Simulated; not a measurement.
**What do other settings change for HfO2(111) slab (54 atoms)?**

The cell holds 54 atoms: 18 Hf and 36 O. Its edges and angles: a = 10.776 Å, b = 7.184 Å, c = 17.332 Å, α = 90.0°, β = 90.0°, γ = 120.0°. It derives from HfO2 (fluorite-type). Fluorite-type HfO2 (a = 5.08 Å), (111) slab of 3 repeat layers, 3 x 2 surface cells, 10 Å of vacuum; not relaxed, displaced by a Gaussian of 0.02 Å. Vacuum lies along c.

Geometry: as in the input.

Reference run: Kohn-Sham DFT, PBE, PAW (set soft_2), plane waves, cutoff 420 eV, k-mesh 1×2×1, fixed occupations.

```
r.m.s. force component                           : 0.4242 eV/Å
gap (highest filled to lowest empty level) : 4.118 eV
SCF cycles                                       : 10
time                                             : 58 s on 4 threads of Arm Neoverse V2, shared host
```

Q: Estimate how much each variant changes the results, and its time and memory.
- support functions low
- functional RPBE
- isolated slab (cell lengthened by the program)
- functional PBEsol

Differences are against the plane-wave reference (Kohn-Sham DFT, PBE, PAW (set soft_2), plane waves), whose r.m.s. force component is 0.424 eV/Å. Energies are set beside the reference only for runs with its functional, potentials and electron count. Times are for 4 threads of Arm Neoverse V2, shared host. The reference's time includes the DOS and grids, which some other runs skip.

| run | Δ force, r.m.s. (meV/Å) | share of r.m.s. force (%) | Δ energy (meV/atom) | Δ gap (eV) | cycles | time | host memory (GiB) |
| --- | --- | --- | --- | --- | --- | --- | --- |
| reference | - | - | - | - | 10 | 58 s | 4.1 |
| support functions low | 1.25 | 0.294 | -6.68 | 7.0e-4 | 15 | 4.6 min | 4.1 |
| functional RPBE | 71.0 | 16.7 | - | 0.0809 | 10 | 48 s | 4.1 |
| isolated slab (cell lengthened by the program) | 1.65 | 0.388 | -0.0818 | -7.0e-4 | 9 | 2 min | 5.2 |
| functional PBEsol | 111 | 26.2 | - | -0.097 | 10 | 46 s | 4.0 |

Among the changes of functional, dispersion, potentials or spin set against this reference, functional PBEsol moves the forces most, by 111 meV/Å r.m.s. (26 %). The setting support functions low changes forces by 1.2 meV/Å r.m.s. At 54 atoms the run with support functions low takes roughly 4.7 times the time of plane waves (whose run also made extra analyses, so the like-for-like ratio is larger), in 15 SCF cycles against 10. Differences between support functions and plane waves include what basis error the plane-wave run still has. 

[Logs are printed without paths, hosts, clocks, repeated set-up lines and the standing remarks that a program may print on its own settings, such as how far it seeks lower states.]

[Hosts, paths, dates, database ids (printed as entryN), source tags and the programs' standing remarks are cut or masked in the printed files.]
